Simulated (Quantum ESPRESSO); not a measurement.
# Band extrema and thermoelectric coefficients of GaAs (4H polytype, cell built by hand), part 4 of 6

Aim: where do the bands of GaAs (4H polytype, cell built by hand) have their extrema, how heavy are electrons and holes, and what Seebeck coefficient follows?

Quantum ESPRESSO 7.5; DFT PBEsol, scalar-relativistic, plane waves, GBRV ultrasoft pseudopotentials.

So far, gap on the ground-state mesh (eV): step 2 (a first look on a coarse mesh) 0.465; step 3 (relaxation) 0.452. The relaxed cell has a = 3.992, c = 13.099 Å (conventional setting).

**5. Bands over the whole zone**

Transport needs the bands over the whole zone. They are solved at fixed density on 18×18×4 points, with empty bands.

File nscf.in:

```
 &control
  verbosity = 'high'
    calculation='nscf',
    prefix='x',
    outdir='./tmp',
    pseudo_dir='./pseudo',
 /
 &system
  nbnd = 62
    ibrav=0,
    nat=8,
    ntyp=2,
    ecutwfc=45.0,
    ecutrho=270.0,
    occupations='fixed',
 /
 &electrons
  diago_full_acc = .true.
  diago_thr_init = 1.0d-9
    conv_thr=1.0d-12,
    mixing_beta=0.7,
    electron_maxstep=100,
 /
ATOMIC_SPECIES
 Ga     69.7230  Ga.upf
 As     74.9216  As.upf
CELL_PARAMETERS angstrom
     3.992317418    0.000000000    0.000000000
    -1.996158709    3.457448304    0.000000000
     0.000000000    0.000000000   13.099255631
ATOMIC_POSITIONS crystal
 Ga     0.666666667   0.333333333  -0.000123255
 Ga     0.000000000   0.000000000   0.250368500
 Ga     0.333333333   0.666666667   0.499876745
 Ga     0.000000000   0.000000000   0.750368500
 As     0.666666667   0.333333333   0.187761857
 As     0.000000000   0.000000000   0.436992898
 As     0.333333333   0.666666667   0.687761857
 As     0.000000000   0.000000000   0.936992898
K_POINTS automatic
 18 18 4 0 0 0
```

Launch:

```
OMP_NUM_THREADS=1 mpirun -n 4 pw.x -nk 4 -in nscf.in > nscf.out
```

Output:

```text
[banner, memory and clock lines left out]
Program PWSCF v.7.5

     Atomic positions and unit cell read from directory:
     ./tmp/x.save/

     Message from routine setup:
     using ibrav=0 with symmetry is DISCOURAGED, use correct ibrav instead

     G-vector sticks info

     bravais-lattice index     =            0
     lattice parameter (alat)  =       7.5444  a.u.
     unit-cell volume          =    1220.1802 (a.u.)^3
     number of atoms/cell      =            8
     number of atomic types    =            2
     number of electrons       =        96.00
     number of Kohn-Sham states=           62
     kinetic-energy cutoff     =      45.0000  Ry
     charge density cutoff     =     270.0000  Ry
     Exchange-correlation= SLA  PW   PSX  PSC
                           (   1   4  10   8   0   0   0)

     celldm(1)=   7.544387  celldm(2)=   0.000000  celldm(3)=   0.000000
     celldm(4)=   0.000000  celldm(5)=   0.000000  celldm(6)=   0.000000

     crystal axes: (cart. coord. in units of alat)
               a(1) = (   1.000000   0.000000   0.000000 )
               a(2) = (  -0.500000   0.866025   0.000000 )
               a(3) = (   0.000000   0.000000   3.281116 )

     reciprocal axes: (cart. coord. in units 2 pi/alat)
               b(1) = (  1.000000  0.577350 -0.000000 )
               b(2) = (  0.000000  1.154701  0.000000 )
               b(3) = (  0.000000 -0.000000  0.304774 )

     PseudoPot. # 1 for Ga read from file:
     ./pseudo/Ga.upf
     Pseudo is Ultrasoft + core correction, Zval = 19.0
     Using radial grid of  871 points,  6 beta functions with:
                l(1) =   0
                l(2) =   0
                l(3) =   1
                l(4) =   1
                l(5) =   2
                l(6) =   2
     Q(r) pseudized with  8 coefficients,  rinner =    1.250   1.250   1.250
                                                       1.250   1.250

     PseudoPot. # 2 for As read from file:
     ./pseudo/As.upf
     Pseudo is Ultrasoft + core correction, Zval =  5.0
     Using radial grid of  875 points,  6 beta functions with:
                l(1) =   0
                l(2) =   0
                l(3) =   1
                l(4) =   1
                l(5) =   2
                l(6) =   2
     Q(r) pseudized with  8 coefficients,  rinner =    1.300   1.300   1.300
                                                       1.300   1.300

     atomic species   valence    mass     pseudopotential
     Ga               19.00    69.72300     Ga( 1.00)
     As                5.00    74.92160     As( 1.00)

     12 Sym. Ops. (no inversion) found ( 6 have fractional translation)

   Cartesian axes

     site n.     atom                  positions (alat units)
         1        Ga     tau(   1) = (   0.5000000   0.2886751  -0.0004044  )
         2        Ga     tau(   2) = (   0.0000000   0.0000000   0.8214880  )
         3        Ga     tau(   3) = (  -0.0000000   0.5773503   1.6401535  )
         4        Ga     tau(   4) = (   0.0000000   0.0000000   2.4620459  )
         5        As     tau(   5) = (   0.5000000   0.2886751   0.6160684  )
         6        As     tau(   6) = (   0.0000000   0.0000000   1.4338243  )
         7        As     tau(   7) = (  -0.0000000   0.5773503   2.2566263  )
         8        As     tau(   8) = (   0.0000000   0.0000000   3.0743822  )

   Crystallographic axes

     site n.     atom                  positions (cryst. coord.)
         1        Ga     tau(   1) = (  0.6666667  0.3333333 -0.0001233  )
         2        Ga     tau(   2) = (  0.0000000  0.0000000  0.2503685  )
         3        Ga     tau(   3) = (  0.3333333  0.6666667  0.4998767  )
         4        Ga     tau(   4) = (  0.0000000  0.0000000  0.7503685  )
         5        As     tau(   5) = (  0.6666667  0.3333333  0.1877619  )
         6        As     tau(   6) = (  0.0000000  0.0000000  0.4369929  )
         7        As     tau(   7) = (  0.3333333  0.6666667  0.6877619  )
         8        As     tau(   8) = (  0.0000000  0.0000000  0.9369929  )

     number of k points=   111
                       cart. coord. in units 2pi/alat
        k(    1) = (   0.0000000   0.0000000   0.0000000), wk =   0.0015432
        k(    2) = (   0.0000000   0.0000000   0.0761936), wk =   0.0030864
        k(    3) = (   0.0000000   0.0000000  -0.1523872), wk =   0.0015432
        k(    4) = (   0.0000000   0.0641500   0.0000000), wk =   0.0092593
        k(    5) = (   0.0000000   0.0641500   0.0761936), wk =   0.0185185
        k(    6) = (   0.0000000   0.0641500  -0.1523872), wk =   0.0092593
        [...]

                       cryst. coord.
        k(    1) = (   0.0000000   0.0000000   0.0000000), wk =   0.0015432
        k(    2) = (   0.0000000   0.0000000   0.2500000), wk =   0.0030864
        k(    3) = (   0.0000000   0.0000000  -0.5000000), wk =   0.0015432
        k(    4) = (   0.0000000   0.0555556   0.0000000), wk =   0.0092593
        k(    5) = (   0.0000000   0.0555556   0.2500000), wk =   0.0185185
        k(    6) = (   0.0000000   0.0555556  -0.5000000), wk =   0.0092593
        [...]

     Dense  grid:    91437 G-vectors     FFT dimensions: (  40,  40, 144)

     Smooth grid:    49659 G-vectors     FFT dimensions: (  36,  36, 108)

     Dynamical RAM for                 wfc:       5.88 MB

     Dynamical RAM for     wfc (w. buffer):       5.88 MB

     Dynamical RAM for           str. fact:       2.79 MB

     Dynamical RAM for           local pot:       0.00 MB

     Dynamical RAM for          nlocal pot:      13.67 MB

     Dynamical RAM for                qrad:       2.64 MB

     Dynamical RAM for          rho,v,vnew:       9.46 MB

     Dynamical RAM for           G-vectors:       5.61 MB

     Dynamical RAM for          h,s,v(r/c):       0.70 MB

     Dynamical RAM for          <psi|beta>:       0.14 MB

     Dynamical RAM for                 psi:      11.77 MB

     Dynamical RAM for                hpsi:      11.77 MB

     Dynamical RAM for                spsi:      11.77 MB

     Dynamical RAM for      wfcinit/wfcrot:      11.86 MB

     Dynamical RAM for           addusdens:      67.32 MB

     The potential is recalculated from file :
     ./tmp/x.save/charge-density

     Starting wfcs are   64 randomized atomic wfcs

     Band Structure Calculation
     Davidson diagonalization with overlap

     Computing kpt #:     1  of    28 on this pool

     Computing kpt #:     2  of    28 on this pool

     Computing kpt #:     3  of    28 on this pool

     Computing kpt #:     4  of    28 on this pool

     Computing kpt #:     5  of    28 on this pool

     Computing kpt #:     6  of    28 on this pool

     Computing kpt #:     7  of    28 on this pool

     Computing kpt #:     8  of    28 on this pool

     Computing kpt #:     9  of    28 on this pool

     Computing kpt #:    10  of    28 on this pool

     Computing kpt #:    11  of    28 on this pool

     Computing kpt #:    12  of    28 on this pool

     Computing kpt #:    13  of    28 on this pool

     Computing kpt #:    14  of    28 on this pool

     Computing kpt #:    15  of    28 on this pool

     Computing kpt #:    16  of    28 on this pool

[...]
Computing kpt #:    21  of    28 on this pool

     Computing kpt #:    22  of    28 on this pool

     Computing kpt #:    23  of    28 on this pool

     Computing kpt #:    24  of    28 on this pool

     Computing kpt #:    25  of    28 on this pool

     Computing kpt #:    26  of    28 on this pool

     Computing kpt #:    27  of    28 on this pool

     Computing kpt #:    28  of    28 on this pool

     ethr =  1.00E-09,  avg # of iterations = 42.2

     End of band structure calculation

          k = 0.0000 0.0000 0.0000 (  6113 PWs)   bands (ev):

   -86.9811 -86.9810 -86.9810 -86.9809 -86.9809 -86.9808 -86.9808 -86.9802
   -86.9789 -86.9789 -86.9786 -86.9786  -7.6749  -7.6389  -7.6343  -7.5924
    -7.5908  -7.5908  -7.5846  -7.5846  -7.5798  -7.5798  -7.5747  -7.5747
    -7.5151  -7.5151  -7.5138  -7.5138  -7.5090  -7.5090  -7.5065  -7.5065
    -5.6106  -4.9236  -4.9093  -3.8389   0.4656   2.9399   2.9774   5.9898
     5.9898   6.4668   6.4668   6.5256   6.5256   7.1026   7.1967   7.1967
     7.6487   7.9781   8.4382   8.7428  10.7675  10.7675  10.9380  11.3449
    11.3449  11.8842  11.8842  12.1587  12.1587  12.9641

          k = 0.0000 0.0000 0.0762 (  6137 PWs)   bands (ev):

   -86.9812 -86.9811 -86.9810 -86.9810 -86.9809 -86.9809 -86.9808 -86.9805
   -86.9788 -86.9788 -86.9788 -86.9788  -7.6722  -7.6519  -7.6204  -7.5960
    -7.5902  -7.5902  -7.5861  -7.5861  -7.5785  -7.5785  -7.5751  -7.5751
    -7.5149  -7.5149  -7.5140  -7.5140  -7.5086  -7.5086  -7.5069  -7.5069
    -5.5643  -5.2076  -4.5770  -3.9508   0.6680   2.0087   4.0119   6.0242
     6.0242   6.2441   6.2857   6.2857   6.7326   6.7326   7.1311   7.1311
     8.0166   8.3063   8.3458   8.8551  10.8458  10.8458  10.9535  11.2498
    11.2498  11.9268  11.9268  11.9984  12.1173  12.1173

          k = 0.0000 0.0000-0.1524 (  6148 PWs)   bands (ev):

   -86.9812 -86.9812 -86.9810 -86.9810 -86.9810 -86.9810 -86.9807 -86.9807
   -86.9788 -86.9788 -86.9788 -86.9788  -7.6642  -7.6642  -7.6061  -7.6061
[...]
11.2406  11.2406  12.0217  12.0217  12.0217  12.0217

          k = 0.0000 0.0642 0.0000 (  6150 PWs)   bands (ev):

[...]
8.2084   8.3159   8.7512   9.0382  10.7046  10.8392  11.0094  11.2338
    11.4697  11.6805  11.9511  12.1209  12.3274  12.9107

     [... levels at further points cut ...]
          k = 0.3333 0.5774-0.1524 (  6222 PWs)   bands (ev):

   -86.9815 -86.9815 -86.9814 -86.9814 -86.9810 -86.9810 -86.9808 -86.9808
   -86.9793 -86.9793 -86.9793 -86.9793  -7.6909  -7.6909  -7.6872  -7.6872
    -7.5684  -7.5684  -7.5583  -7.5583  -7.5579  -7.5579  -7.5508  -7.5508
    -7.5209  -7.5209  -7.5156  -7.5156  -7.5146  -7.5146  -7.5067  -7.5067
    -3.2830  -3.2830  -3.2597  -3.2597   0.6429   0.6429   0.6585   0.6585
     3.0089   3.0089   3.5860   3.5860   4.7409   4.7409   5.0673   5.0673
     9.2866   9.2866  10.5109  10.5109  11.9824  11.9824  12.7833  12.7833
    13.3102  13.3102  13.3943  13.3943  14.5584  14.5584

     highest occupied, lowest unoccupied level (ev):     7.1967    7.6487

     XML data file, pseudopotentials, collected wavefunctions
```

The job ended after 3.4 min (4 MPI ranks of Arm Neoverse V2, shared host; peak memory 0.13 GiB; 14 min of CPU time).

Numbers from this step:

| Property | Result |
| --- | --- |
| gap on the band mesh | 0.452 eV |

[end of part 4 of 6]

[Launcher and loader lines and one remark on files are left out of these logs.]

[Logs are printed without paths, hosts, clocks, repeated set-up lines and the standing remarks that a program may print on its own settings, such as how far it seeks lower states.]

[Hosts, paths, dates, database ids (printed as entryN), source tags and the programs' standing remarks are cut or masked in the printed files.]
